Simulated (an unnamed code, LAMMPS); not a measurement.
# Glassy 64SiO2-9Al2O3-23Na2O-4Cr2O3 (mol %) (182 atoms): cost and accuracy of settings, part 2 of 3

Aim: see how far forces, energy, pressure and gap of glassy 64SiO2-9Al2O3-23Na2O-4Cr2O3 (mol %) (182 atoms) move when the settings change, and what each change costs. A setting counts as converged where the r.m.s. difference of forces stays under 1 % of the r.m.s. force.

unnamed code; Kohn-Sham DFT, PBE, PAW (set soft_2), plane waves.

The cell: 36 Si, 10 Al, 26 Na, 4 Cr and 106 O. The quench rate of 50 K/ps is many orders above laboratory rates. The network of bonds at the start is that of the classical potential that made the cell. Without a Hubbard term or exact exchange, open shells on Cr are likely too delocalised. Sampling is at Γ alone, for a cell whose shortest periodic width is 13 Å.

So far. Step 3 (Plane-wave single point): The r.m.s. force component of 1.3 eV/Å and the pressure of 7.1 GPa set the scale for the differences below.

**4. Accuracy high**

The program's preset is set to high. The cutoff stays at 420 eV, so this doesn't test the plane-wave basis.

The input, input.yaml:

```yaml
crystal:
  lattice:
    - [13.29625, 0.0, 0.0]
    - [0.0, 13.29625, 0.0]
    - [0.0, 0.0, 13.29625]
  atoms:
    [... the 182 atom lines of step 3 ...]
magnetization:
  spin_polarized: true
kpoints:
  mp_grid: { grid: [1, 1, 1] }
hamiltonian:
  xc: pbe
scf:
  occupations: { method: fermi_dirac, width: 0.025 }
output:
  forces: true
  stress: true
  populations: intrinsic
  dos:
    method: { smearing: { sigma: 0.1 } }
    de: 0.1
    projected: { site_lists: { Al: [Al], Cr: [Cr], Na: [Na], O: [O], Si: [Si] } }
  eigenvalues: true
accuracy: high
```

Started as:

```sh
dft run input.yaml --threads 8 --pin off --max-ram 15872MiB --backend cpu --events-out ev --progress --plain --runs-dir out
```

Numbers of over 12 decimals in the logs are rounded to 6 here.

What it wrote:

```text
[...]
Crystal: 182 atoms, lattice volume = 2350.648 Å³
Basis set: ecut = 420 eV, 45961 PW (Γ), exchange–correlation on 216×216×216 points (8 copies of the dense FFT grid, shifted against one another)
Bands: 738, of which v1, the nominal top of the filled ones, is band 550 counted from 1 (549 counted from 0)
Symmetry: 1 space group operations
[...]
k-points: 1
[...]
Starting moments: Σ|m| = 12 μB on 4 of 182 sites
[...]
SCF iter   1: F=—  HF=-140834.185254 eV  |F-HF|=—  |Δ(HF+E_count)|=         —  Δρ=5.48e-2 (↑5.38e-2 ↓5.48e-2)  dr2=2.81e2  dr2_m=2.01e0  M=-0.797 μB ∫|m|=13.356 μB  β_m=0.30  ethr=3.10e-3  ⟨swp⟩=6.0  Hψ=5648  notcnv=0  defer=325
[...]
SCF iter   4: F=—  HF=-140755.783826 eV  |F-HF|=—  |Δ(HF+E_count)|=    2.12e1  Δρ=3.48e-2 (↑2.01e-2 ↓3.48e-2)  dr2=8.52e1  dr2_m=4.69e0  M=2.277 μB ∫|m|=12.678 μB  β_m=0.32  ethr=3.10e-3  ⟨swp⟩=3.0  Hψ=3387  notcnv=0  defer=356
[...]
SCF iter  29: F=—  HF=-140748.435238 eV  |F-HF|=—  |Δ(HF+E_count)|=  1.16e-10  Δρ=2.86e-7 (↑2.86e-7 ↓1.88e-7)  dr2=4.04e-9  dr2_m=2.79e-10  M=0.014 μB ∫|m|=12.671 μB  β_m=0.55  ethr=1.14e-12  ⟨swp⟩=2.0  Hψ=2211  notcnv=0
SCF iter  30: F=-140748.435238 eV  HF=-140748.435238 eV  |F-HF|=5.82e-10  |Δ(HF+E_count)|=  2.91e-10  Δρ=1.39e-7 (↑1.39e-7 ↓1.10e-7)  dr2=8.77e-10  dr2_m=1.22e-10  M=0.014 μB ∫|m|=12.671 μB  ethr=1.00e-12  ⟨swp⟩=3.0  Hψ=3682  notcnv=0
SCF 1 converged in 30 iterations: F = -140748.435238 eV  dr2 = 8.77e-10
[...]
SCF converged after 30 iterations
Magnetization: 0.0138 μB (550.0069 up, 549.9931 down)
Absolute magnetization: 12.7003 μB (∫|ρ↑−ρ↓|, with the PAW one-centre terms)
[...]
Per-site moments (μB) at R_I (Å): [(4.024894660974761e-6, 0.646096), (-2.163170781779155e-5, 0.627664), (1.264956638778804e-7, 0.636256), (0.000747941, 0.641852), (4.1766132682419454e-5, 0.650078), [...]
Free energy (F): -140748.435238 eV
[...]
Internal energy: -140748.433154 eV  (E = F + TS)
E sigma→0 (E₀):  -140748.434196 eV
Entropy (-TS):   -0.002084 eV (-0.011 meV/atom)
Fermi energy:    5.600424 eV
[...]
Σ components = -140748.435238   (vs F -140748.435238, Δ=0.00e0)
--- Forces (eV/Å), atoms counted from 1 ---
  atom   1  Si     2.98221500    -0.54841448    -2.93364193
  atom   2  Si     3.54269162     3.67880591    -2.64323881
  atom   3  Si    -4.41349032    -0.60019645     1.20200681
  atom   4  Si    -1.44166123     0.64422325    -1.33879526
[...]
atom 182  O      0.77834455     1.32803981     0.88471909
  max |Σ_I F_I| component: 8.71e-6 eV/Å
--- Stress (GPa, compression-positive) ---
        7.932248       0.481027       0.535930
        0.481025       7.355812       0.131589
        0.535926       0.131589       5.931675
  P = ⅓ Tr σ = 7.0732 GPa (70.732 kbar)
--- Band table (eV) ---
[...]
--- intrinsic populations: 182 sites ---
  site symbol       q [e]    m [muB]
     0     Si      2.3885    -0.0003
     1     Si      2.2305    -0.0000
     2     Si      2.2452     0.0000
[...]
181      O      7.0784    -0.0003
  spilling = 0.000000 (of n_electrons = 1100.000000)
```

The job ended after 3.4 min (8 threads of Arm Neoverse V2, shared host; peak memory 8.1 GiB).

Forces differ from the reference by 0.019 meV/Å r.m.s., 0.0015 % of their size, well within a tolerance of 1 %.

**5. Cutoff 350 eV**

A lower cutoff means fewer plane waves; the question is what that does to the forces. It goes from 420 to 350 eV.

Changes to input.yaml since step 4:

```diff
@@ -24,2 +24,3 @@
   eigenvalues: true
-accuracy: high
+basis:
+  ecutwfc: "350 eV"
```

What it wrote:

```text
Warning: basis.ecutwfc = 350 eV is below the records' recommended 420 eV, and the density's cutoff is lower with it unless basis.ecutrho_ratio is high enough to keep the records' density cutoff: compare with a run at a higher cutoff
[...]
Crystal: 182 atoms, lattice volume = 2350.648 Å³
Basis set: ecut = 350 eV, 35033 PW (Γ), exchange–correlation on 180×180×180 points (8 copies of the dense FFT grid, shifted against one another)
Bands: 738, of which v1, the nominal top of the filled ones, is band 550 counted from 1 (549 counted from 0)
Symmetry: 1 space group operations
[...]
k-points: 1
[...]
Starting moments: Σ|m| = 12 μB on 4 of 182 sites
[...]
SCF iter   1: F=—  HF=-140823.921435 eV  |F-HF|=—  |Δ(HF+E_count)|=         —  Δρ=5.42e-2 (↑5.32e-2 ↓5.42e-2)  dr2=2.77e2  dr2_m=2.00e0  M=-0.801 μB ∫|m|=13.378 μB  β_m=0.30  ethr=3.10e-3  ⟨swp⟩=6.0  Hψ=5655  notcnv=0  defer=324
[...]
SCF iter   4: F=—  HF=-140746.370224 eV  |F-HF|=—  |Δ(HF+E_count)|=    2.12e1  Δρ=3.46e-2 (↑1.99e-2 ↓3.46e-2)  dr2=8.28e1  dr2_m=4.67e0  M=2.089 μB ∫|m|=12.731 μB  β_m=0.32  ethr=3.10e-3  ⟨swp⟩=3.0  Hψ=3388  notcnv=0  defer=356
[...]
SCF iter  26: F=—  HF=-140739.174018 eV  |F-HF|=—  |Δ(HF+E_count)|=   1.15e-7  Δρ=1.96e-6 (↑1.96e-6 ↓1.93e-6)  dr2=2.83e-7  dr2_m=2.28e-8  M=0.014 μB ∫|m|=12.704 μB  β_m=0.54  ethr=9.09e-12  ⟨swp⟩=15.5  Hψ=8528  notcnv=0
SCF iter  27: F=-140739.174018 eV  HF=-140739.174018 eV  |F-HF|=1.96e-8  |Δ(HF+E_count)|=  1.46e-10  Δρ=9.93e-7 (↑9.93e-7 ↓8.16e-7)  dr2=3.68e-8  dr2_m=6.78e-9  M=0.014 μB ∫|m|=12.704 μB  ethr=9.09e-12  ⟨swp⟩=1.0  Hψ=3700  notcnv=0
SCF 1 converged in 27 iterations: F = -140739.174018 eV  dr2 = 3.68e-8
[...]
SCF converged after 27 iterations
Magnetization: 0.0141 μB (550.0071 up, 549.9929 down)
Absolute magnetization: 12.7334 μB (∫|ρ↑−ρ↓|, with the PAW one-centre terms)
[...]
Per-site moments (μB) at R_I (Å): [(3.807362689011394e-6, 0.646096), (-2.094313989605959e-5, 0.627664), (2.4547587564352843e-7, 0.636256), (0.000745356, 0.641852), (4.227432405071607e-5, 0.650078), [...]
Free energy (F): -140739.174018 eV
[...]
Internal energy: -140739.171896 eV  (E = F + TS)
E sigma→0 (E₀):  -140739.172957 eV
Entropy (-TS):   -0.002122 eV (-0.012 meV/atom)
Fermi energy:    5.593286 eV
[...]
Σ components = -140739.174018   (vs F -140739.174018, Δ=0.00e0)
--- Forces (eV/Å), atoms counted from 1 ---
  atom   1  Si     2.99043341    -0.55355758    -2.93489585
  atom   2  Si     3.55412602     3.68488880    -2.64904218
  atom   3  Si    -4.42885725    -0.60434358     1.21243258
  atom   4  Si    -1.45753890     0.65418332    -1.33727459
[...]
atom 182  O      0.77652519     1.32520302     0.88789999
  max |Σ_I F_I| component: 9.16e-5 eV/Å
--- Stress (GPa, compression-positive) ---
        7.863344       0.491327       0.536424
        0.491330       7.281145       0.128318
        0.536429       0.128323       5.854561
  P = ⅓ Tr σ = 6.9997 GPa (69.997 kbar)
--- Band table (eV) ---
[...]
--- intrinsic populations: 182 sites ---
  site symbol       q [e]    m [muB]
     0     Si      2.3834    -0.0003
     1     Si      2.2253    -0.0000
     2     Si      2.2400     0.0000
[...]
181      O      7.0804    -0.0003
  spilling = 0.000000 (of n_electrons = 1100.000000)
```

Elapsed: 2.7 min, on 8 threads; peak memory 6.2 GiB.

The program notes that the cutoff lies under the one recommended for these potentials.

Forces differ from the reference by 7.6 meV/Å r.m.s., 0.57 % of their size, within a tolerance of 1 %; the energy by +51 meV/atom and the pressure by -0.074 GPa.

**6. Cutoff 250 eV**

The basis is cut, and this run measures the price in accuracy. It goes from 420 to 250 eV.

Changes to input.yaml since step 5:

```diff
@@ -18,5 +18,5 @@
   stress: true
-  populations: intrinsic
+  populations: true
   dos:
-    method: { smearing: { sigma: 0.1 } }
+    method: { smearing: { sigma: 0.15 } }
     de: 0.1
@@ -25,2 +25,2 @@
 basis:
-  ecutwfc: "350 eV"
+  ecutwfc: "250 eV"
```

What it wrote:

```text
[...]
Crystal: 182 atoms, lattice volume = 2350.648 Å³
Basis set: ecut = 250 eV, 21079 PW (Γ), exchange–correlation on 144×144×144 points (8 copies of the dense FFT grid, shifted against one another)
Bands: 738, of which v1, the nominal top of the filled ones, is band 550 counted from 1 (549 counted from 0)
Symmetry: 1 space group operations
[...]
k-points: 1
[...]
Starting moments: Σ|m| = 12 μB on 4 of 182 sites
[...]
SCF iter   1: F=—  HF=-140595.136477 eV  |F-HF|=—  |Δ(HF+E_count)|=         —  Δρ=4.92e-2 (↑4.86e-2 ↓4.92e-2)  dr2=2.16e2  dr2_m=1.99e0  M=-0.840 μB ∫|m|=13.294 μB  β_m=0.30  ethr=3.10e-3  ⟨swp⟩=6.5  Hψ=5602  notcnv=0  defer=317
[...]
SCF iter  24: F=-140529.947733 eV  HF=-140529.947733 eV  |F-HF|=3.64e-8  |Δ(HF+E_count)|=  6.69e-10  Δρ=1.65e-6 (↑1.65e-6 ↓8.25e-7)  dr2=8.80e-8  dr2_m=1.21e-8  M=0.013 μB ∫|m|=12.756 μB  ethr=9.09e-12  ⟨swp⟩=13.0  Hψ=8437  notcnv=0
SCF 1 converged in 24 iterations: F = -140529.947733 eV  dr2 = 8.80e-8
[...]
SCF converged after 24 iterations
Magnetization: 0.0133 μB (550.0067 up, 549.9933 down)
Absolute magnetization: 12.7816 μB (∫|ρ↑−ρ↓|, with the PAW one-centre terms)
[...]
Per-site moments (μB) at R_I (Å): [(5.181831306256213e-6, 0.646096), (-1.2111502962052413e-5, 0.627664), (1.1388162219970937e-7, 0.636256), (0.000787654, 0.641852), (3.8282339447524956e-5, 0.650078), [...]
Free energy (F): -140529.947733 eV
[...]
Internal energy: -140529.945683 eV  (E = F + TS)
E sigma→0 (E₀):  -140529.946708 eV
Entropy (-TS):   -0.002050 eV (-0.011 meV/atom)
Fermi energy:    5.520063 eV
[...]
--- Forces (eV/Å), atoms counted from 1 ---
  atom   1  Si     2.86563328    -0.49964841    -2.83302670
  atom   2  Si     3.33158025     3.56965792    -2.53206175
  atom   3  Si    -4.30179586    -0.68694923     1.14329640
  atom   4  Si    -1.38567314     0.55409972    -1.23510228
  atom   5  Si     1.91789828    -1.47995059     1.08227667
  atom   6  Si    -1.08716548    -2.27461317    -1.18392737
  atom   7  Si     2.33182697    -0.93047167    -0.87228530
  atom   8  Si    -1.58677779    -3.37760126    -0.55866238
  atom   9  Si     1.89926036    -1.06994963    -2.01254917
  atom  10  Si    -3.16950711     1.77995247     0.18670476
  atom  11  Si    -0.27784147     0.87498032     0.20794102
  atom  12  Si     1.97827267    -1.50102315    -0.50396197
  atom  13  Si    -1.75646000    -2.86547977     0.41166856
  atom  14  Si    -0.22184883    -0.65536572     2.38130806
[...]
atom 181  O     -1.49062429     2.49660436    -0.05885708
  atom 182  O      0.85394493     1.55928712     1.01478378
  max |Σ_I F_I| component: 9.72e-4 eV/Å
--- Stress (GPa, compression-positive) ---
        9.449772       0.466370       0.527428
        0.466370       8.903402       0.142572
        0.527427       0.142582       7.389717
  P = ⅓ Tr σ = 8.5810 GPa (85.810 kbar)
--- Band table (eV) ---
[...]
--- Löwdin populations: 182 sites ---
  site symbol       q [e]    m [muB]
     0     Si      2.3407    -0.0003
     1     Si      2.1777    -0.0000
     2     Si      2.1938     0.0000
[...]
181      O      6.9998    -0.0003
  spilling = 0.008365 (of n_electrons = 1100.000000)
```

It took 100 s on 8 threads; peak memory 4 GiB.

Forces differ from the reference by 157 meV/Å r.m.s., 12 % of their size, far over a tolerance of 1 %; the energy by +1200 meV/atom and the pressure by +1.5 GPa. The setting is coarser than the default on purpose.

**7. Dispersion D3(BJ)+ATM**

Semilocal functionals miss long-range dispersion, so a term for it is added. Such a term doesn't depend on the density, so the levels stay.

This step: Kohn-Sham DFT, PBE+D3(BJ) with three-body term, PAW (set soft_2), plane waves (unnamed code).

Changes to input.yaml since step 6:

```diff
@@ -13,2 +13,3 @@
   xc: pbe
+  dispersion: d3bjatm
 scf:
@@ -18,3 +19,3 @@
   stress: true
-  populations: true
+  populations: intrinsic
   dos:
@@ -24,3 +25 @@
   eigenvalues: true
-basis:
-  ecutwfc: "250 eV"
```

What it wrote:

```text
[...]
Crystal: 182 atoms, lattice volume = 2350.648 Å³
Basis set: ecut = 420 eV, 45961 PW (Γ), exchange–correlation on 180×180×180 points (8 copies of the dense FFT grid, shifted against one another)
Bands: 738, of which v1, the nominal top of the filled ones, is band 550 counted from 1 (549 counted from 0)
Symmetry: 1 space group operations
[...]
k-points: 1
[...]
Starting moments: Σ|m| = 12 μB on 4 of 182 sites
[...]
SCF iter   1: F=—  HF=-140862.246934 eV  |F-HF|=—  |Δ(HF+E_count)|=         —  Δρ=5.48e-2 (↑5.38e-2 ↓5.48e-2)  dr2=2.81e2  dr2_m=2.01e0  M=-0.797 μB ∫|m|=13.356 μB  β_m=0.30  ethr=3.10e-3  ⟨swp⟩=6.0  Hψ=5648  notcnv=0  defer=325
[...]
SCF iter   4: F=—  HF=-140783.844855 eV  |F-HF|=—  |Δ(HF+E_count)|=    2.12e1  Δρ=3.48e-2 (↑2.01e-2 ↓3.48e-2)  dr2=8.52e1  dr2_m=4.69e0  M=2.277 μB ∫|m|=12.678 μB  β_m=0.32  ethr=3.10e-3  ⟨swp⟩=3.0  Hψ=3387  notcnv=0  defer=356
[...]
SCF iter  25: F=—  HF=-140776.496931 eV  |F-HF|=—  |Δ(HF+E_count)|=   3.23e-8  Δρ=2.13e-6 (↑2.13e-6 ↓1.87e-6)  dr2=1.66e-7  dr2_m=3.94e-8  M=0.014 μB ∫|m|=12.671 μB  β_m=0.51  ethr=1.12e-10  ⟨swp⟩=2.0  Hψ=2211  notcnv=0  defer=364
SCF iter  26: F=-140776.496931 eV  HF=-140776.496931 eV  |F-HF|=1.97e-8  |Δ(HF+E_count)|=   5.14e-8  Δρ=1.28e-6 (↑1.28e-6 ↓7.82e-7)  dr2=4.36e-8  dr2_m=9.84e-9  M=0.014 μB ∫|m|=12.671 μB  ethr=9.09e-12  ⟨swp⟩=15.0  Hψ=8724  notcnv=0
WARN: dispersion: an atom stands within reach of a switch of its C6 between two reference coordination numbers of its element: through that C6 alone, e_disp changes by 0.025 eV or more while the distances to its neighbours run over a stretch of 0.05 Å that contains this geometry (sites counted from 0 in the run's list of atoms or, [...]
SCF 1 converged in 26 iterations: F = -140776.496931 eV  dr2 = 4.36e-8
[...]
SCF converged after 26 iterations
Magnetization: 0.0138 μB (550.0069 up, 549.9931 down)
Absolute magnetization: 12.7002 μB (∫|ρ↑−ρ↓|, with the PAW one-centre terms)
[...]
Per-site moments (μB) at R_I (Å): [(4.023656453269087e-6, 0.646096), (-2.163423906360679e-5, 0.627664), (1.243982409211818e-7, 0.636256), (0.000747967, 0.641852), (4.1772575039816856e-5, 0.650078), [...]
Free energy (F): -140776.496931 eV
[...]
Internal energy: -140776.494849 eV  (E = F + TS)
E sigma→0 (E₀):  -140776.495890 eV
Entropy (-TS):   -0.002083 eV (-0.011 meV/atom)
Fermi energy:    5.600376 eV
[...]
Σ components = -140776.496931   (vs F -140776.496931, Δ=0.00e0)
--- Forces (eV/Å), atoms counted from 1 ---
  atom   1  Si     3.00253211    -0.54291045    -2.93010483
  atom   2  Si     3.53844247     3.68912642    -2.64303676
  atom   3  Si    -4.42536069    -0.61896151     1.19001215
  atom   4  Si    -1.44687007     0.62216711    -1.34945283
[...]
atom 182  O      0.78086421     1.32761637     0.88062197
  max |Σ_I F_I| component: 1.19e-4 eV/Å
--- Stress (GPa, compression-positive) ---
        6.043193       0.479106       0.536128
        0.479103       5.478477       0.138698
        0.536121       0.138699       4.043826
  P = ⅓ Tr σ = 5.1885 GPa (51.885 kbar)
--- Band table (eV) ---
[...]
--- intrinsic populations: 182 sites ---
  site symbol       q [e]    m [muB]
     0     Si      2.3885    -0.0003
     1     Si      2.2305    -0.0000
     2     Si      2.2452     0.0000
[...]
181      O      7.0784    -0.0003
  spilling = -0.000000 (of n_electrons = 1100.000000)
```

The job ended after 3.1 min (8 threads; peak memory 7.7 GiB).

The program notes that the dispersion model switches parameters near this geometry.

Forces differ from the reference by 6.8 meV/Å r.m.s., 0.51 % of their size; the pressure by -1.9 GPa. The program warns that the dispersion model switches parameters near this geometry, so part of the change in forces and pressure may be an artefact.

**8. What each setting buys**

Each row is set against the plane-wave reference (Kohn-Sham DFT, PBE, PAW (set soft_2), plane waves; r.m.s. force component 1.33 eV/Å). Energies are set beside the reference only for runs with its functional, potentials and electron count. The program adds a Pulay correction for the finite basis to its stress, so pressure follows the cutoff otherwise than in a code without one. Times are for 8 threads of Arm Neoverse V2, shared host. The reference's time includes grids, which some other runs skip.

```csv
run,"Δ force, r.m.s. (meV/Å)",share of r.m.s. force (%),Δ energy (meV/atom),Δ pressure (GPa),Δ gap (eV),cycles,time,host memory (GiB),moment (μB)
reference,-,-,-,-,-,26,3.1 min,7.7,0.0
accuracy high,0.019,0.0015,0,0,-1.0e-4,30,3.4 min,8.1,0.0
cutoff 350 eV,7.56,0.570,50.9,-0.0736,-0.0012,27,2.7 min,6.2,0.0
cutoff 250 eV,157,11.9,1200,1.51,0.0013,24,100 s,4,0.0
dispersion D3(BJ)+ATM ‡,6.75,0.509,-,-1.88,0,26,3.1 min,7.7,0.0
```

‡ The program warns that the dispersion model switches parameters near this geometry, so part of these differences may be an artefact.

(Part 2 of 3 ends here.)

[Logs are printed without paths, hosts, clocks, repeated set-up lines and the standing remarks that a program may print on its own settings, such as how far it seeks lower states.]

[Hosts, paths, dates, database ids (printed as entryN), source tags and the programs' standing remarks are cut or masked in the printed files.]
